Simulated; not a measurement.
## HfN (Fm-3m): a volume series of phonon spectra

Wanted: mode Grüneisen parameters of HfN and a free-energy fit over volumes.

Method: DFT PBEsol, scalar-relativistic, plane waves, PAW; PAW set soft_1.

The database entry behind the starting cell differs from later determinations by our own check (about 0.3 % short), so it need not match the best structure at ambient conditions.

## Step 1: The structure

It takes space group Fm-3m (No. 225, cubic). Conventional cell: a = 4.512 Å, b = 4.512 Å, c = 4.512 Å, α = 90.00°, β = 90.00°, γ = 90.00°. Nearest to Hf lie 6 N at 2.26 Å. N has 6 Hf at 2.26 Å nearest. Farther neighbours and most contacts between anions are not listed.

## Step 2: A first coarse run

A cheap single point shows whether the cell is a metal or an insulator and how far it is from rest; that sets the k-mesh and the occupations of what follows.

The input, input.yaml:

```yaml
crystal:
  lattice:
    - [0.0, 2.256, 2.256]
    - [2.256, 0.0, 2.256]
    - [2.256, 2.256, 0.0]
  atoms:
    - { symbol: Hf, position: [0.0, 0.0, 0.0] }
    - { symbol: "N", position: [0.5, 0.5, 0.5] }
kpoints:
  mp_grid: { grid: [8, 8, 8] }
hamiltonian:
  xc: pbesol
  pseudopotentials: { kind: paw, paw: { folder: soft_1 }, xc_functional: pbe }
scf:
  occupations: { method: gaussian, width: 0.1 }
  lower_state_search: "off"
output:
  forces: true
  stress: true
  eigenvalues: true
```

Launch:

```sh
dft run input.yaml --threads 8 --pin off --max-ram 16384MiB --backend cpu --events-out ev --progress --plain --runs-dir out
```

Numbers of over 12 decimals in the logs are rounded to 6 here.

The program printed:

```text
Engine: dft, aarch64-unknown-linux-gnu
Pseudopotentials: kind: paw
Pseudopotential: Hf, paw, valence charge 26, recommended cutoff 420 eV (normal), soft_1/Hf.paw
Pseudopotential: N, paw, valence charge 5, recommended cutoff 420 eV (normal), soft_1/N.paw
Functional definition: PBEsol
  exchange = pbesol_x
  correlation = pbesol_c
Crystal: 2 atoms, lattice volume = 22.964 Å³
Basis set: ecut = 420 eV, 459 PW (Γ), exchange–correlation on 48×48×48 points (8 copies of the dense FFT grid, shifted against one another)
Bands: 20, of which v1, the nominal top of the filled ones, is band 16 counted from 1 (15 counted from 0)
Symmetry: 48 space group operations
Space group: Fm-3m (ITA 225), of the structure as read, at distance tolerance 2.8e-5 Å
k-points: 29 of 512
Non-local potential: Hf, projectors of the file, l = 0: 3, l = 1: 2, l = 2: 2, l = 3: 3
Non-local potential: N, projectors of the file, l = 0: 2, l = 1: 2, l = 2: 1
PAW form: soft (Blöchl's): semilocal exchange-correlation on the pseudo side does not see the compensation charge
PAW frozen core: Hf, regenerated for the run's functional, and the local potential with it (the file was generated under x = pbe(κ = 0.804, μ = 0.219515), c = pbe(β = 0.066725))
PAW frozen core: N, regenerated for the run's functional, and the local potential with it (the file was generated under x = pbe(κ = 0.804, μ = 0.219515), c = pbe(β = 0.066725))
PAW one-centre angular grid: Hf, 590 points (default); XC on 64 Gauss nodes
PAW one-centre angular grid: N, 110 points (default); XC on 64 Gauss nodes
Initial density: superposition of atomic densities (chi_scale 0.1, normalization cell, long waves kept (reshape's long-wave potential 0.00 eV rms))
Initial wavefunctions: pseudopotential atomic-orbital guess
Functional: x = pbesol(κ = 0.804, μ = 0.123457), c = pbesol(β = 0.046)
SCF iter   1: F=—  HF=-15981.033738 eV  |F-HF|=—  |Δ(HF+E_count)|=         —  Δρ=4.65e-2  dr2=2.54e-1  ethr=3.10e-3  ⟨swp⟩=5.0  Hψ=2528  notcnv=0
preconditioner: auto → Kerker (q_TF=auto, 2.868 Å⁻¹)  [metal: Δε(μ)=0.058 eV  Ē_g=19.062 eV  σ=0.100 eV  W_gap=0.31  n_scr=14 (ndim 8)  ℏωp=41.7 eV  f_vac=0.000  D(μ)=0.74/eV (n_scr^D=8)]
SCF iter   2: F=—  HF=-15981.015121 eV  |F-HF|=—  |Δ(HF+E_count)|=   1.86e-2  Δρ=2.85e-2  dr2=7.92e-2  ethr=8.21e-4  ⟨swp⟩=1.9  Hψ=867  notcnv=0  defer=6
SCF iter   3: F=—  HF=-15981.007609 eV  |F-HF|=—  |Δ(HF+E_count)|=   7.51e-3  Δρ=5.67e-3  dr2=7.35e-3  ethr=2.55e-4  ⟨swp⟩=1.4  Hψ=586  notcnv=0  defer=6
SCF iter   4: F=—  HF=-15981.006347 eV  |F-HF|=—  |Δ(HF+E_count)|=   1.26e-3  Δρ=1.46e-3  dr2=2.68e-4  ethr=2.37e-5  ⟨swp⟩=2.0  Hψ=686  notcnv=0  defer=6
SCF iter   5: F=—  HF=-15981.006536 eV  |F-HF|=—  |Δ(HF+E_count)|=   1.88e-4  Δρ=9.11e-4  dr2=1.17e-4  ethr=8.65e-7  ⟨swp⟩=2.5  Hψ=1115  notcnv=0  defer=6
SCF iter   6: F=—  HF=-15981.006369 eV  |F-HF|=—  |Δ(HF+E_count)|=   1.66e-4  Δρ=1.63e-4  dr2=4.01e-6  ethr=3.77e-7  ⟨swp⟩=2.8  Hψ=1080  notcnv=0  defer=6
SCF iter   7: F=—  HF=-15981.006381 eV  |F-HF|=—  |Δ(HF+E_count)|=   1.10e-5  Δρ=3.83e-5  dr2=2.69e-7  ethr=1.29e-8  ⟨swp⟩=2.8  Hψ=989  notcnv=0  defer=6
SCF iter   8: F=-15981.006381 eV  HF=-15981.006381 eV  |F-HF|=1.53e-8  |Δ(HF+E_count)|=   3.42e-9  Δρ=9.93e-6  dr2=2.06e-8  ethr=3.23e-10  ⟨swp⟩=8.1  Hψ=2994  notcnv=0
SCF 1 converged in 8 iterations: F = -15981.006381 eV  dr2 = 2.06e-8
  greatest PAW one-centre occupation: 0.998 electrons in one spin orbital (limit 2), on the Hf atom at site 0 (counted from 0), in its partial waves of l = 0
SCF converged after 8 iterations
Free energy (F): -15981.006381 eV
Harris-Foulkes:  -15981.006381 eV  (|F-HF|=1.53e-8)
Internal energy: -15981.002027 eV  (E = F + TS)
E sigma→0 (E₀):  -15981.004204 eV
Entropy (-TS):   -0.004354 eV (-2.177 meV/atom)
Fermi energy:    22.082512 eV
--- Per-component energies (eV) ---
  E_band       = 128.149199
  E_kinetic    = 539.046638
  E_local      = -5938.080716  (includes V_loc(G=0)·N_el)
  E_nonlocal   = 102.906627
  E_hartree    = 2920.230448
  E_xc         = -324.864648
  E_vxc        = -331.590521  (∫ρ·V_xc dr)
  E_paw        = -7700.829743  (= ΣΔE_a)
  E_vpaw       = -84.588501  (= ΣTr[D̂ρ^β])
  E_aug_tail   = 0.000790  (compensation charges beyond the density's cutoff)
  E_ewald      = -5580.690577
  E_core_change = 1.279155  (= ΣΔE_core)
  E_smearing   = -0.004354  (= −TS)
  E_closure    = 0.000000  (closes the sum)
  Σ components = -15981.006381   (vs F -15981.006381, Δ=0.00e0)
--- Forces (eV/Å), atoms counted from 1 ---
  atom   1  Hf    -0.00000000     0.00000000     0.00000000
  atom   2  N      0.00000000    -0.00000000     0.00000000
  max |Σ_I F_I| component: 1.28e-29 eV/Å
--- Stress (GPa, compression-positive) ---
       -1.647698       0.000000       0.000000
        0.000000      -1.647698      -0.000000
        0.000000      -0.000000      -1.647698
  P = ⅓ Tr σ = -1.6477 GPa (-16.477 kbar)
--- Band table (eV; the first three rows and the last of 29) ---
  k-point 0: bands = [... 12 lower, 19.2042, 19.2042, 19.2042, 21.6930, 21.6930, 21.6930, 23.9058, 24.0196]
  k-point 1: bands = [... 12 lower, 17.8511, 18.3769, 18.3769, 22.0352, 22.1962, 22.1962, 24.9448, 25.1450]
  k-point 2: bands = [... 12 lower, 15.7094, 17.0984, 17.0984, 22.6691, 23.4079, 23.4079, 26.7589, 27.4283]
  k-point 28: bands = [... 12 lower, 15.9544, 16.6136, 16.6136, 23.2309, 23.2309, 27.6571, 27.6672, 28.2464]
```

The job ended after 1.3 s (8 threads of Arm Neoverse V1, shared host; peak memory 0.3 GiB).

Reading the cycles: dr2 is the Hartree energy of the density residual (eV), the measure of convergence; HF is the Harris–Foulkes estimate of the energy, which meets the free energy F at convergence.

This run has no spin polarisation although its electron count is odd.

Numbers from this step:

```yaml
pressure: -1.648 GPa
volume_per_atom: 11.48 Å³/atom
gap_on_the_k_mesh: 0 eV
```

The start is under -1.6 GPa at this level and looks like a metal on this mesh.

## Step 3: Finding the static equilibrium

Phonons are second derivatives about a minimum, so cell and atoms are relaxed first, inside the symmetry of the start.

input.yaml, as its differences from that of step 2:

```diff
@@ -9,3 +9,3 @@
 kpoints:
-  mp_grid: { grid: [8, 8, 8] }
+  mp_grid: { grid: [16, 16, 16] }
 hamiltonian:
@@ -20 +20,6 @@
   eigenvalues: true
+relax:
+  adjacent_minimum: "off"
+  f_tol: 0.005
+  max_steps: 80
+  cell: { stress_tol: 0.05 }
```

The program printed:

```text
[...]
Crystal: 2 atoms, lattice volume = 22.964 Å³
Basis set: ecut = 420 eV, 459 PW (Γ), exchange–correlation on 48×48×48 points (8 copies of the dense FFT grid, shifted against one another)
Bands: 20, of which v1, the nominal top of the filled ones, is band 16 counted from 1 (15 counted from 0)
Symmetry: 48 space group operations
[...]
k-points: 145 of 4096
[...]
SCF iter   1: F=—  HF=-15981.049298 eV  |F-HF|=—  |Δ(HF+E_count)|=         —  Δρ=4.63e-2  dr2=2.47e-1  ethr=3.10e-3  ⟨swp⟩=5.0  Hψ=12623  notcnv=0
[...]
SCF iter   8: F=-15981.023566 eV  HF=-15981.023566 eV  |F-HF|=1.74e-8  |Δ(HF+E_count)|=   3.49e-9  Δρ=1.07e-5  dr2=2.39e-8  ethr=3.23e-10  ⟨swp⟩=7.7  Hψ=15189  notcnv=0
SCF 1 converged in 8 iterations: F = -15981.023566 eV  dr2 = 2.39e-8
[...]
relax step   1: F+E_penalty+E_count = -15981.02356600 eV  Δ(F+E_penalty+E_count) = +0.000e0 eV  max|allowed force component| = 5.325e-30 eV/Å  Δτ_max = 0.0000 Å  P = -1.914 GPa  Ω = 22.964 Å³  (8 SCF iters, dr2 threshold 1.00e-7 eV, accepted)
Crystal: 2 atoms, lattice volume = 22.729 Å³
[...]
iter 1 solved again at ethr=1.43e-6 eV; its pass at ethr=3.10e-3 eV (dr2=4.44e-4 eV) is discarded
[...]
SCF iter   5: F=-15981.024778 eV  HF=-15981.024778 eV  |F-HF|=3.14e-8  |Δ(HF+E_count)|=   2.12e-6  Δρ=2.42e-5  dr2=1.07e-7  ethr=6.45e-10  ⟨swp⟩=4.8  Hψ=15540  notcnv=0
SCF 2 converged in 5 iterations: F = -15981.024778 eV  dr2 = 1.07e-7
relax step   2: F+E_penalty+E_count = -15981.02477767 eV  Δ(F+E_penalty+E_count) = -1.212e-3 eV  max|allowed force component| = 7.757e-30 eV/Å  Δτ_max = 0.0000 Å  P = +1.023 GPa  Ω = 22.729 Å³  energy of the carried Pulay correction = +5.382e-4 eV  (5 SCF iters, dr2 threshold 2.00e-7 eV, accepted)
Crystal: 2 atoms, lattice volume = 22.810 Å³
[...]
SCF iter   5: F=-15981.024848 eV  HF=-15981.024848 eV  |F-HF|=5.78e-9  |Δ(HF+E_count)|=   2.06e-7  Δρ=7.80e-6  dr2=1.38e-8  ethr=6.45e-10  ⟨swp⟩=5.3  Hψ=11692  notcnv=0
SCF 3 converged in 5 iterations: F = -15981.024848 eV  dr2 = 1.38e-8
relax step   3: F+E_penalty+E_count = -15981.02484766 eV  Δ(F+E_penalty+E_count) = -6.999e-5 eV  max|allowed force component| = 2.761e-29 eV/Å  Δτ_max = 0.0000 Å  P = -0.010 GPa  Ω = 22.810 Å³  energy of the carried Pulay correction = +3.514e-4 eV  (5 SCF iters, dr2 threshold 2.00e-7 eV, accepted)
[...]
SCF iter   6: F=-15981.024494 eV  HF=-15981.024494 eV  |F-HF|=3.64e-12  |Δ(HF+E_count)|=  2.18e-11  Δρ=1.80e-7  dr2=4.27e-12  ethr=1.00e-12  ⟨swp⟩=6.4  Hψ=16998  notcnv=0
SCF 4 converged in 6 iterations: F = -15981.024494 eV  dr2 = 4.27e-12
relax step   4: F+E_penalty+E_count = -15981.02449368 eV  Δ(F+E_penalty+E_count) = +3.540e-4 eV  max|allowed force component| = 2.945e-29 eV/Å  Δτ_max = 0.0000 Å  P = -0.031 GPa  Ω = 22.810 Å³  stress off target by 3.13e-2 GPa  SCF on the basis re-selected at this cell (its energy is not comparable with the rows above)  (6 SCF iters)
basis re-selected at this cell: Δ(F+E_penalty+E_count) = +3.540e-4 eV, ΔP = -0.021 GPa vs the last step (what re-selecting the basis moved, of the pressure what is left beyond the Pulay correction that the steps carried, after the strain that the cell walked since its last selection, with what the two solves' SCF thresholds leave and, on support functions, any second-order correction that the steps lacked; it is no m [...]
SCF converged after 6 iterations
Free energy (F): -15981.024494 eV
[...]
Internal energy: -15981.021418 eV  (E = F + TS)
E sigma→0 (E₀):  -15981.022956 eV
Entropy (-TS):   -0.003076 eV (-1.538 meV/atom)
Fermi energy:    22.245548 eV
[...]
--- Stress (GPa, compression-positive) ---
       -0.031339       0.000000      -0.000000
        0.000000      -0.031339      -0.000000
       -0.000000      -0.000000      -0.031339
  P = ⅓ Tr σ = -0.0313 GPa (-0.313 kbar)
--- Band table (eV; the first three rows and the last of 145) ---
  k-point 0: bands = [... 12 lower, 19.3420, 19.3420, 19.3420, 21.8450, 21.8450, 21.8450, 24.1196, 24.1924]
  k-point 1: bands = [... 12 lower, 18.9207, 19.0892, 19.0892, 21.9741, 21.9862, 21.9862, 24.4122, 24.5091]
  k-point 2: bands = [... 12 lower, 17.9876, 18.5091, 18.5091, 22.1913, 22.3522, 22.3522, 25.1551, 25.3266]
  k-point 144: bands = [... 12 lower, 16.0752, 16.7520, 16.7520, 23.3923, 23.3923, 27.8686, 27.8897, 28.4659]
--- Relaxed structure (3 steps of the walk, 3 accepted, 1 SCFs on fresh bases) ---
  F+E_penalty+E_count = -15981.02449368 eV   max|allowed force component| = 2.945e-29 eV/Å   (the final SCF, on the basis selected at the relaxed cell)
  cell:  # Å, volume = 22.8100 Å³
    - [0, 2.250946, 2.250946]
    - [2.250946, 0, 2.250946]
    - [2.250946, 2.250946, 0]
  atoms:
    - { symbol: Hf, position: [0, 0, 0] }
    - { symbol: N, position: [0.500000, 0.500000, 0.500000] }
```

Elapsed: 3.5 s, on 8 threads; peak memory 0.4 GiB; 21 s of CPU time.

Relaxation path:

| step | energy less that of the first step (eV) | largest force component (eV/Å) | pressure (GPa) | volume (Å³) |
| --- | --- | --- | --- | --- |
| 1 | 0.0000 | 0.0000 | -1.91 | 22.96 |
| 2 | -0.0012 | 0.0000 | 1.02 | 22.73 |
| 3 | -0.0013 | 0.0000 | -0.01 | 22.81 |
| 4* | -0.0009 | 0.0000 | -0.03 | 22.81 |

Relaxation steps marked * repeat the geometry before them on a plane-wave basis chosen anew for their cell, so energy and pressure can jump there.

Forces are held to the 48 operations that the run works with; a distortion that breaks them can't arise in this run.

| conventional cell, symmetrised | before | after | change |
| --- | --- | --- | --- |
| a (Å) | 4.512 | 4.502 | -0.2 % |
| b (Å) | 4.512 | 4.502 | -0.2 % |
| c (Å) | 4.512 | 4.502 | -0.2 % |
| volume (Å³/atom) | 11.48 | 11.41 | -0.7 % |

The relaxed structure:

```
Hf N
1.0
     0.00000    2.25095    2.25095
     2.25095    0.00000    2.25095
     2.25095    2.25095    0.00000
Hf N
1 1
Direct
  0.00000 0.00000 0.00000
  0.50000 0.50000 0.50000
```

Numbers from this step:

- pressure: -0.03134 GPa
- volume per atom: 11.41 Å³/atom

The relaxation ends with a pressure of -0.03 GPa.

## Step 4: Tight relaxation

The thresholds are tightened for a last relaxation ahead of the phonons, and where mesh or smearing change with them the cell follows.

input.yaml, the sections that differ from step 3:

```yaml
crystal:
  lattice:
    - [0.0, 2.25094645, 2.25094645]
    - [2.25094645, 0.0, 2.25094645]
    - [2.25094645, 2.25094645, 0.0]
  atoms:
    - { symbol: Hf, position: [0.0, 0.0, 0.0] }
    - { symbol: "N", position: [0.5, 0.5, 0.5] }
scf:
  occupations: { method: methfessel_paxton, width: 0.2 }
  lower_state_search: "off"
relax:
  adjacent_minimum: "off"
  f_tol: 0.001
  max_steps: 60
  cell: { stress_tol: 0.01 }
# kpoints, hamiltonian, output: as in step 3
```

The program printed:

```text
[...]
Crystal: 2 atoms, lattice volume = 22.810 Å³
Basis set: ecut = 420 eV, 459 PW (Γ), exchange–correlation on 48×48×48 points (8 copies of the dense FFT grid, shifted against one another)
Bands: 20, of which v1, the nominal top of the filled ones, is band 16 counted from 1 (15 counted from 0)
Symmetry: 48 space group operations
[...]
k-points: 145 of 4096
[...]
k-point 144: bands = [... 12 lower, 16.0784, 16.7556, 16.7556, 23.3966, 23.3966, 27.8742, 27.8955, 28.4717]
--- Relaxed structure (3 steps of the walk, 3 accepted, 1 SCFs on fresh bases) ---
[...]
cell:  # Å, volume = 22.8060 Å³
    - [0, 2.250815, 2.250815]
    - [2.250815, 0, 2.250815]
    - [2.250815, 2.250815, 0]
  atoms:
    - { symbol: Hf, position: [0, 0, 0] }
    - { symbol: N, position: [0.5, 0.5, 0.5] }
[key lines of the parts left out:]
SCF converged after 7 iterations
Free energy (F): -15981.023147 eV
Fermi energy:    22.253509 eV
P = ⅓ Tr σ = -0.0007 GPa (-0.007 kbar)
```

Run time: 3.2 s. Hardware: 8 threads; peak memory 0.4 GiB.

Little changed from the start: no atom moved by 0.005 Å and no cell edge by 0.1 %.

Numbers from this step:

```yaml
pressure: -6.98e-4 GPa
volume_per_atom: 11.40 Å³/atom
```

The residual pressure is -7.0e-4 GPa, small enough for phonons.

(Continued in part 2 of 3.)

[Logs are printed without paths, hosts, clocks, repeated set-up lines and the standing remarks that a program may print on its own settings, such as how far it seeks lower states.]

[Hosts, paths, dates, database ids (printed as entryN), source tags and the programs' standing remarks are cut or masked in the printed files.]

[A step with changed settings may run another functional than the one named; its input shows which.]

[Of the runs on displaced cells, only some may be shown.]
